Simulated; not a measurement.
**HfTe2 monolayer (1T) under uniaxial strain along the armchair direction, normal to a, with the width clamped**

Wanted: the shifts of the zone-centre modes of HfTe2 monolayer (1T) with strain.

Main program and level: unnamed code; DFT PBEsol, scalar-relativistic, plane waves, PAW; PAW set soft_1.

## Step 1: Starting point

The cell holds 3 atoms: 1 Hf and 2 Te. Its edges and angles: a = 3.950 Å, b = 3.950 Å, c = 30.424 Å, α = 90.0°, β = 90.0°, γ = 120.0°. Vacuum lies along c. The height across the vacuum is the one that the program set for its solve, not the one typed.

## Step 2: A rough relaxation first

The start is far from rest, so a relaxation with loose tolerances brings it close first. The program lengthens the typed cell of 20.0 Å along the normal to 30.4 Å, as its cut-off of the electrostatics needs, and moves no atom.

Contents of input.yaml:

```yaml
crystal:
  lattice:
    - [3.95, 0.0, 0.0]
    - [-1.975, 3.4208, 0.0]
    - [0.0, 0.0, 20.0]
  atoms:
    - { symbol: Hf, position: [0.0, 0.0, 0.5] }
    - { symbol: Te, position: [0.333333, 0.666667, 0.5828] }
    - { symbol: Te, position: [0.666667, 0.333333, 0.4172] }
  periodic: [true, true, false]
kpoints:
  mp_grid: { grid: [6, 6, 1] }
hamiltonian:
  xc: pbesol
  pseudopotentials: { kind: paw, paw: { folder: soft_1 }, xc_functional: pbe }
scf:
  occupations: { method: gaussian, width: 0.1 }
output:
  forces: true
  stress: true
  eigenvalues: true
relax:
  adjacent_minimum: "off"
  f_tol: 0.05
  max_steps: 80
  cell: { stress_2d_tol: 0.02 }
```

On the command line:

```console
$ dft run input.yaml --threads 4 --pin off --max-ram 16384MiB --backend cpu --events-out ev --progress --plain --runs-dir out
```

Numbers of over 12 decimals in the logs are rounded to 6 here.

Log:

```text
[...]
F+E_penalty+E_count = -29404.30139577 eV   max|allowed force component| = 2.130e-3 eV/Å   (the final SCF, on the basis selected at the relaxed cell)
  cell:  # Å, volume = 399.6400 Å³
    - [3.894583, 0.0, 0]
    - [-1.947292, 3.372808, 0]
    - [0, 0, 30.424]
  atoms:
    - { symbol: Hf, position: [0, 0, 0.328688] }
    - { symbol: Te, position: [0.333333, 0.666667, 0.386933] }
    - { symbol: Te, position: [0.666667, 0.333333, 0.270443] }
[key lines of the parts left out:]
SCF converged after 7 iterations
Free energy (F): -29404.301396 eV
Fermi energy:    -4.824335 eV
P = ½ c Tr σ = -0.0009 N/m
```

Elapsed: 14 s, on 4 threads of Arm Neoverse V1, shared host; peak memory 0.77 GiB.

Step by step:

```
step  energy less that of the first step (eV)  largest force component (eV/Å)  volume (Å³)
   1                                   0.0000                          0.9038       411.09
   2                                  -0.0034                          0.8536       408.51
   3                                  -0.0928                          0.0472       404.00
   4                                  -0.0948                          0.0143       400.73
   5                                  -0.0950                          0.0019       399.64
  6*                                  -0.0944                          0.0021       399.64
```

Relaxation steps marked * repeat the geometry before them on a plane-wave basis chosen anew for their cell, so energy and pressure can jump there.

Forces are held to the 12 operations that the run works with; a distortion that breaks them can't arise in this run.

```
cell as run  before  after  change
      a (Å)   3.950  3.895  -1.4 %
      b (Å)   3.950  3.895  -1.4 %
```

The atoms that moved most (Å, along periodic axes as changes of fractional coordinates times the final cell, across vacuum about the mean position):

```
atom     dx     dy      dz  length
 Te2  0.000  0.000   0.116   0.116
 Te3  0.000  0.000  -0.116   0.116
```

Final coordinates:

```
Hf Te
1.0
     3.89458    0.00000    0.00000
    -1.94729    3.37281    0.00000
     0.00000    0.00000   30.42400
Hf Te
1 2
Direct
  0.00000 0.00000 0.32869
  0.33333 0.66667 0.38693
  0.66667 0.33333 0.27044
```

Numbers from this step:

```yaml
gap_on_the_k_mesh: 0 eV
area_per_atom: 4.379 Å²
```

The relaxation ends with a largest force component of 0.0021 eV/Å.

## Step 3: Bringing the structure to rest

The cell and atoms are relaxed, since residual forces and stress would shift the frequencies.

Contents of input.yaml:

```yaml
crystal:
  lattice:
    - [3.8945834313, 0.0, 0.0]
    - [-1.9472917157, 3.3728081887, 0.0]
    - [0.0, 0.0, 30.424]
  atoms:
    - { symbol: Hf, position: [0.0, 0.0, 0.328687878] }
    - { symbol: Te, position: [0.3333333333, 0.6666666667, 0.3869332249] }
    - { symbol: Te, position: [0.6666666667, 0.3333333333, 0.2704425311] }
  periodic: [true, true, false]
kpoints:
  mp_grid: { grid: [12, 12, 1] }
hamiltonian:
  xc: pbesol
  pseudopotentials: { kind: paw, paw: { folder: soft_1 }, xc_functional: pbe }
scf:
  occupations: { method: gaussian, width: 0.1 }
output:
  forces: true
  stress: true
  eigenvalues: true
  write_density: true
  write_potential: true
  elf: true
  volumetric_format: npy
relax:
  adjacent_minimum: "off"
  f_tol: 0.005
  max_steps: 80
  cell: { stress_2d_tol: 0.02 }
```

Log:

```text
[...]
Crystal: 3 atoms, lattice volume = 399.640 Å³
Basis set: ecut = 420 eV, 7913 PW (Γ), exchange–correlation on 54×54×432 points (8 copies of the dense FFT grid, shifted against one another)
Bands: 35, of which v1, the nominal top of the filled ones, is band 29 counted from 1 (28 counted from 0)
Symmetry: 12 space group operations
[...]
k-points: 19 of 144
[...]
SCF iter  10: F=-29404.317724 eV  HF=-29404.317724 eV  |F-HF|=2.81e-9  |Δ(HF+E_count)|=   4.16e-8  Δρ=2.74e-7  dr2=2.81e-10  ethr=5.58e-12  ⟨swp⟩=10.8  Hψ=5183  notcnv=0
SCF 1 converged in 10 iterations: F = -29404.317724 eV  dr2 = 2.81e-10
[...]
relax step   1: F+E_penalty+E_count = -29404.31772397 eV  Δ(F+E_penalty+E_count) = +0.000e0 eV  max|allowed force component| = 3.117e-2 eV/Å  Δτ_max = 0.0000 Å  P = -0.174 N/m  Ω = 399.640 Å³  fix = [c, alpha, beta]  reactions: c -0.000 N/m  (10 SCF iters, dr2 threshold 1.00e-7 eV, accepted)
Crystal: 3 atoms, lattice volume = 396.981 Å³
Basis set: ecut = 420 eV, 7853 PW (Γ), exchange–correlation on 54×54×432 points (8 copies of the dense FFT grid, shifted against one another)
[...]
SCF iter   5: F=-29404.318306 eV  HF=-29404.318306 eV  |F-HF|=1.76e-8  |Δ(HF+E_count)|=   3.12e-8  Δρ=3.38e-6  dr2=5.40e-8  ethr=1.05e-10  ⟨swp⟩=20.8  Hψ=7309  notcnv=0
SCF 2 converged in 5 iterations: F = -29404.318306 eV  dr2 = 5.40e-8
relax step   2: F+E_penalty+E_count = -29404.31830586 eV  Δ(F+E_penalty+E_count) = -5.819e-4 eV  max|allowed force component| = 6.904e-2 eV/Å  Δτ_max = 0.0166 Å  P = -0.206 N/m  Ω = 396.981 Å³  energy of the carried Pulay correction = +1.402e-4 eV  fix = [c, alpha, beta]  reactions: c -0.000 N/m  (5 SCF iters, dr2 threshold 6.07e-8 eV, accepted)
Crystal: 3 atoms, lattice volume = 396.990 Å³
[...]
SCF iter   5: F=-29404.318786 eV  HF=-29404.318786 eV  |F-HF|=1.79e-8  |Δ(HF+E_count)|=   1.20e-8  Δρ=1.77e-6  dr2=9.77e-9  ethr=1.71e-10  ⟨swp⟩=11.6  Hψ=5861  notcnv=0
SCF 3 converged in 5 iterations: F = -29404.318786 eV  dr2 = 9.77e-9
relax step   3: F+E_penalty+E_count = -29404.31878570 eV  Δ(F+E_penalty+E_count) = -4.798e-4 eV  max|allowed force component| = 1.403e-2 eV/Å  Δτ_max = 0.0058 Å  P = -0.091 N/m  Ω = 396.990 Å³  energy of the carried Pulay correction = +1.398e-4 eV  fix = [c, alpha, beta]  reactions: c -0.000 N/m  (5 SCF iters, dr2 threshold 2.98e-7 eV, accepted)
[...]
relax step   4: F+E_penalty+E_count = -29404.31888766 eV  Δ(F+E_penalty+E_count) = -1.020e-4 eV  max|allowed force component| = 1.712e-4 eV/Å  Δτ_max = 0.0001 Å  P = -0.013 N/m  Ω = 396.362 Å³  energy of the carried Pulay correction = +1.731e-4 eV  fix = [c, alpha, beta]  reactions: c -0.000 N/m  (5 SCF iters, dr2 threshold 1.23e-8 eV, accepted)
[...]
SCF iter   1: F=—  HF=-29404.318628 eV  |F-HF|=—  |Δ(HF+E_count)|=         —  Δρ=7.21e-6  dr2=1.34e-7  ethr=4.04e-7  ⟨swp⟩=6.5  Hψ=6546  notcnv=0
eigensolver tolerance schedule: the retry pair's looser diagonalisation over-reported the residual by 1742.60 of it (diagonalisation noise at 0.29 of the residual, at the tolerance the schedule requests for it); recorded, not acted on — ethr = c·dr2/N_el stays at c = 1.0e-1
[...]
SCF iter   2: F=—  HF=-29404.318707 eV  |F-HF|=—  |Δ(HF+E_count)|=   7.92e-5  Δρ=1.09e-5  dr2=5.02e-7  ethr=2.32e-10  ⟨swp⟩=5.5  Hψ=2429  notcnv=0
[...]
SCF iter   8: F=-29404.318707 eV  HF=-29404.318707 eV  |F-HF|=1.27e-10  |Δ(HF+E_count)|=  8.00e-11  Δρ=1.26e-8  dr2=6.74e-13  ethr=1.00e-12  ⟨swp⟩=14.1  Hψ=4683  notcnv=0
SCF 5 converged in 8 iterations: F = -29404.318707 eV  dr2 = 6.74e-13
relax step   5: F+E_penalty+E_count = -29404.31870690 eV  Δ(F+E_penalty+E_count) = +1.808e-4 eV  max|allowed force component| = 2.418e-4 eV/Å  Δτ_max = 0.0000 Å  P = -0.013 N/m  Ω = 396.362 Å³  fix = [c, alpha, beta]  reactions: c -0.000 N/m  stress off target by 1.34e-2 N/m on what of the cell is left free  SCF on the basis re-selected at this cell (its energy is not comparable with the rows above)  (8 SCF iters)
[...]
WARN: The input density's exchange-correlation potential varies sharply where the density is thin. Do not read a vacuum level from v_tot or v_xc, or from such a field of the output density. On a cell that repeats whose density bears no net charge and no dipole along the vacuum's axis use v_es (v_loc + v_h of the components); under efield.dipole_correction with no amplitude use v_es + v_field, which holds any external [...]
SCF converged after 8 iterations
Free energy (F): -29404.318707 eV
[...]
Internal energy: -29404.314656 eV  (E = F + TS)
E sigma→0 (E₀):  -29404.316681 eV
Entropy (-TS):   -0.004051 eV (-1.350 meV/atom)
Fermi energy:    -4.760713 eV
[...]
--- Forces (eV/Å), atoms counted from 1 ---
  atom   1  Hf     0.00000000     0.00000000     0.00000000
  atom   2  Te     0.00000000    -0.00000000     0.00024185
  atom   3  Te    -0.00000000     0.00000000    -0.00024185
  max |Σ_I F_I| component: 6.94e-18 eV/Å
--- 2D stress c σ (N/m, compression-positive) ---
       -0.013399      -0.000000       0.000000
       -0.000000      -0.013399      -0.000000
        0.000000      -0.000000      -0.000000
  P = ½ c Tr σ = -0.0134 N/m
--- Band table (eV; the first three rows and the last of 19) ---
  k-point 0: bands = [... 25 lower, -6.6932, -6.3011, -4.1975, -4.1975, -3.8200, -3.7561, -3.7561, -0.8092, ... 2 higher]
  k-point 1: bands = [... 25 lower, -6.6701, -6.0146, -5.0767, -4.6372, -3.8562, -3.3259, -3.3216, -0.9685 (-0.9685°), ... 2 higher]
  k-point 2: bands = [... 25 lower, -6.6278, -6.3358, -5.8076, -5.1491, -4.0676, -2.9713, -2.8410, -1.4291 (-1.4291°), ... 2 higher]
  k-point 18: bands = [... 25 lower, -8.5185, -7.3725, -6.9910, -6.9910, -3.0530, -2.6431, -2.6431, -0.7602, ... 2 higher]
  ° read free of the cell's end (the report's vacuum.weakly_bound_levels)
--- Relaxed structure (4 steps of the walk, 4 accepted, 1 SCFs on fresh bases) ---
[...]
cell:  # Å, volume = 396.3620 Å³
    - [3.878578, 2.874880433854596e-11, 0]
    - [-1.939289, 3.358947, 0]
    - [0, 0, 30.424]
  atoms:
    - { symbol: Hf, position: [0, 0, 0.328688] }
    - { symbol: Te, position: [0.333333, 0.666667, 0.387283] }
    - { symbol: Te, position: [0.666667, 0.333333, 0.270093] }
```

Elapsed: 30 s, on 4 threads; peak memory 0.85 GiB; 1.9 min of CPU time.

Relaxation path:

```
step  energy less that of the first step (eV)  largest force component (eV/Å)  volume (Å³)
   1                                   0.0000                          0.0312       399.64
   2                                  -0.0006                          0.0690       396.98
   3                                  -0.0011                          0.0140       396.99
   4                                  -0.0012                          0.0002       396.36
  5*                                  -0.0010                          0.0002       396.36
```

Relaxation steps marked * repeat the geometry before them on a plane-wave basis chosen anew for their cell, so energy and pressure can jump there.

The run keeps the 12 symmetry operations that it works with, so distortions that break them were not tested.

```
cell as run  before  after  change
      a (Å)   3.895  3.879  -0.4 %
      b (Å)   3.895  3.879  -0.4 %
```

The atoms that moved most (Å, along periodic axes as changes of fractional coordinates times the final cell, across vacuum about the mean position):

```
atom     dx     dy      dz  length
 Te2  0.000  0.000   0.011   0.011
 Te3  0.000  0.000  -0.011   0.011
```

The relaxed structure:

```cif
data_structure
_symmetry_space_group_name_H-M 'P 1'
_symmetry_Int_Tables_number 1
_cell_length_a 3.8786
_cell_length_b 3.8786
_cell_length_c 30.4240
_cell_angle_alpha 90.000
_cell_angle_beta 90.000
_cell_angle_gamma 120.000
_cell_volume 396.36
loop_
_atom_site_label
_atom_site_type_symbol
_atom_site_fract_x
_atom_site_fract_y
_atom_site_fract_z
_atom_site_occupancy
Hf1 Hf 0.00000 0.00000 0.32869 1
Te2 Te 0.33333 0.66667 0.38728 1
Te3 Te 0.66667 0.33333 0.27009 1
```

Numbers from this step:

| Quantity | Value |
| --- | --- |
| area per atom | 4.343 Å² |

ELF in the ac plane at fractional y = 0.000, with atoms of Hf within 0.2 Å of it. It is the smooth field of the valence electrons, not physical close to the nuclei.

Ten even steps from '0' (0.00) to '9' (0.64), each cell a mean:
```
00000000000000
00000000000000
00000000000000
00000000000000
00000000000000
00000000000000
00000000000000
00000000000000
00000000000000
00000000000000
00000000000000
00000000000000
00000000000000
00024688763100
12479999999631
88644677754578
98744577654589
12479999999631
00125788864200
00000011000000
00000000000000
00000000000000
00000000000000
00000000000000
```
Columns run along a (3.9 Å), rows up along c (30.4 Å). Atoms in or near the plane, at fractional coordinates: Hf at (0.00, 0.33).

Electrostatic potential energy in the ac plane at fractional y = 0.000, with atoms of Hf within 0.2 Å of it. With pseudopotentials it is smooth inside the atoms' cores, unlike the true potential.

Ten even steps from '_' (-16 eV) to '@' (0 eV), each cell a mean:
```
@@@@@@@@@@@@@@@@@@@@@@@@@@@@
@@@@@@@@@@@@@@@@@@@@@@@@@@@@
@@@@@@@@@@@@@@@@@@@@@@@@@@@@
@@@@@@@@@@@@@@@@@@@@@@@@@@@@
@@@@@@@@@@@@@@@@@@@@@@@@@@@@
@@@@@@@@@@@@@@@@@@@@@@@@@@@@
@@@@@@@@@@@@@@@@@@@@@@@@@@@@
@@@@@@@@@@@@@@@@@@@@@@@@@@@@
@@@@@@@@@@@@@@@@@@@@@@@@@@@@
@@@@@@@@@@@@@@@@@@@@@@@@@@@@
@@@@@@@@@@@@@@@@@@@@@@@@@@@@
@@@@@@@@@@@@@@@@@@@@@@@@@@@@
@@@@@@@@@@@@@@@@@@@@@@@@@@@@
@@@@@@@@@@@@@@@@@@@@@@@@@@@@
%%%%%%%%##++==--==**##%%%%%%
____..::==**######++--..____
______..==**######++--..____
%%%%%%####++==--==**##%%%%%%
@@@@@@@@@@@@%%%%%%@@@@@@@@@@
@@@@@@@@@@@@@@@@@@@@@@@@@@@@
@@@@@@@@@@@@@@@@@@@@@@@@@@@@
@@@@@@@@@@@@@@@@@@@@@@@@@@@@
@@@@@@@@@@@@@@@@@@@@@@@@@@@@
@@@@@@@@@@@@@@@@@@@@@@@@@@@@
```
Columns run along a (3.9 Å; values clipped at the 3rd and 97th percentile), rows up along c (30.4 Å). Atoms in or near the plane, at fractional coordinates: Hf at (0.00, 0.33).

Valence density in the ac plane at fractional y = 0.000, with atoms of Hf within 0.2 Å of it. It is the smooth field of the valence electrons, not physical close to the nuclei.

Values in e/Å³, 24 rows by 14 columns, each cell a mean:
```
 0  0  0  0  0  0  0  0  0  0  0  0  0  0
 0  0  0  0  0  0  0  0  0  0  0  0  0  0
 0  0  0  0  0  0  0  0  0  0  0  0  0  0
 0  0  0  0  0  0  0  0  0  0  0  0  0  0
 0  0  0  0  0  0  0  0  0  0  0  0  0  0
 0  0  0  0  0  0  0  0  0  0  0  0  0  0
 0  0  0  0  0  0  0  0  0  0  0  0  0  0
 0  0  0  0  0  0  0  0  0  0  0  0  0  0
 0  0  0  0  0  0  0  0  0  0  0  0  0  0
 0  0  0  0  0  0  0  0  0  0  0  0  0  0
 0  0  0  0  0  0  0  0  0  0  0  0  0  0
 0  0  0  0  0  0  0  0  0  0  0  0  0  0
 0  0  0  0  0  0  0  0  0  0  0  0  0  0
 0  0  0  0  0  0  0  0  0  0  0  0  0  0
 0  0  0  0  0  0  0  0  0  0  0  0  0  0
13  8  2  1  0  0  0  0  0  0  0  1  4 10
17 10  3  1  0  0  0  0  0  0  0  1  4 12
 0  0  0  0  0  0  0  0  0  0  0  0  0  0
 0  0  0  0  0  0  0  0  0  0  0  0  0  0
 0  0  0  0  0  0  0  0  0  0  0  0  0  0
 0  0  0  0  0  0  0  0  0  0  0  0  0  0
 0  0  0  0  0  0  0  0  0  0  0  0  0  0
 0  0  0  0  0  0  0  0  0  0  0  0  0  0
 0  0  0  0  0  0  0  0  0  0  0  0  0  0
```
Columns run along a (3.9 Å), rows up along c (30.4 Å). Atoms in or near the plane, at fractional coordinates: Hf at (0.00, 0.33).

## Step 4: Tight relaxation

Phonons need small forces and stress, so the relaxation is finished with tight tolerances on 12×12×1 k points.

input.yaml, the sections that differ from step 3:

```yaml
crystal:
  lattice:
    - [3.8785781719, 0.0, 0.0]
    - [-1.939289086, 3.3589472274, 0.0]
    - [0.0, 0.0, 30.424]
  atoms:
    - { symbol: Hf, position: [0.0, 0.0, 0.328687878] }
    - { symbol: Te, position: [0.3333333333, 0.6666666667, 0.3872831762] }
    - { symbol: Te, position: [0.6666666667, 0.3333333333, 0.2700925798] }
  periodic: [true, true, false]
scf:
  occupations: { method: methfessel_paxton, width: 0.2 }
output:
  forces: true
  stress: true
  eigenvalues: true
relax:
  adjacent_minimum: "off"
  f_tol: 0.001
  max_steps: 60
  cell: { stress_2d_tol: 0.002 }
# kpoints, hamiltonian: as in step 3
```

Log:

```text
[...]
Crystal: 3 atoms, lattice volume = 396.362 Å³
Basis set: ecut = 420 eV, 7829 PW (Γ), exchange–correlation on 54×54×432 points (8 copies of the dense FFT grid, shifted against one another)
Bands: 35, of which v1, the nominal top of the filled ones, is band 29 counted from 1 (28 counted from 0)
Symmetry: 12 space group operations
[...]
k-points: 19 of 144
[...]
° read free of the cell's end (the report's vacuum.weakly_bound_levels)
--- Relaxed structure (5 steps of the walk, 4 accepted, 1 SCFs on fresh bases) ---
[...]
cell:  # Å, volume = 396.7108 Å³
    - [3.880284, 2.8880273286650298e-11, 0]
    - [-1.940142, 3.360425, 0]
    - [0, 0, 30.424]
  atoms:
    - { symbol: Hf, position: [0, 0, 0.328688] }
    - { symbol: Te, position: [0.333333, 0.666667, 0.387239] }
    - { symbol: Te, position: [0.666667, 0.333333, 0.270137] }
[key lines of the parts left out:]
SCF converged after 9 iterations
Free energy (F): -29404.317226 eV
Fermi energy:    -4.760968 eV
P = ½ c Tr σ = 0.0003 N/m
```

It took 33 s on 4 threads; peak memory 0.86 GiB; 2.1 min of CPU time.

Little changed from the start: no atom moved by 0.005 Å and no cell edge by 0.1 %.

Numbers from this step:

```yaml
area_per_atom: 4.346 Å²
```

The largest force component left is 0.0058 meV/Å, within the tolerances set.

(Continued in part 2 of 3.)

[Logs are printed without paths, hosts, clocks, repeated set-up lines and the standing remarks that a program may print on its own settings, such as how far it seeks lower states.]

[Hosts, paths, dates, database ids (printed as entryN), source tags and the programs' standing remarks are cut or masked in the printed files.]
